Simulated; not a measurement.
# Calculated records

## Pd(100) + 4 layers Ag(100) / 4.0 Å vacuum / Pd(100): current against voltage

The cell holds 30 atoms: 26 Pd and 4 Ag. Cell: a = 2.751 Å, b = 2.751 Å, c = 73.541 Å, α = 90.0°, β = 90.0°, γ = 90.0°. It derives from Pd and Ag. Regions: left lead, 17 atoms (13 Pd and 4 Ag); right lead, 13 atoms (13 Pd). Vacuum lies along c.

| Quantity | Value |
| --- | --- |
| method | plane-wave DFT, PBE, PAW files; density and current solved under bias between two reservoirs (Landauer), atoms on ideal sites; PAW set soft_1 (and 1 further level or step) |
| program | unnamed code |
| settings of one run | cutoff 420 eV, 7×7×1 k-mesh, Fermi-Dirac occupations, smearing width 0.1 eV, lead face Pd(100), overlayer Ag(100), overlayer layers 4, gap 4 A, plane to plane, PAW set soft 1 |
| cost | 1 run, 22 min in all on 4 threads of Intel Xeon Platinum 8375C at 2.90GHz (Ice Lake), shared host (the runs of this entry) |
| notes | The program’s warnings: xc potential rough in thin density. On every other k-point the current differs by up to 3.0 % (at -0.5 V), a sign, though no proof, that the mesh serves. |
| conductance at 0 V | 2.5e14 S/m² |
| current density at -1 V | -2.77e14 A/m² |
| current density at -0.5 V | -1.31e14 A/m² |
| current density at 0.5 V | 1.19e14 A/m² |
| current density at 1 V | 2.34e14 A/m² |
| voltage drop at 1 V | 0.939 V |

The junction passes 2.3e14 A/m² at 1 V and has a conductance of 2.5e14 S/m² at 0 V. With 0.24 G0 per surface cell the junction lies between tunnelling and contact.

[Hosts, paths, dates, database ids (printed as entryN), source tags and the programs' standing remarks are cut or masked in the printed files.]
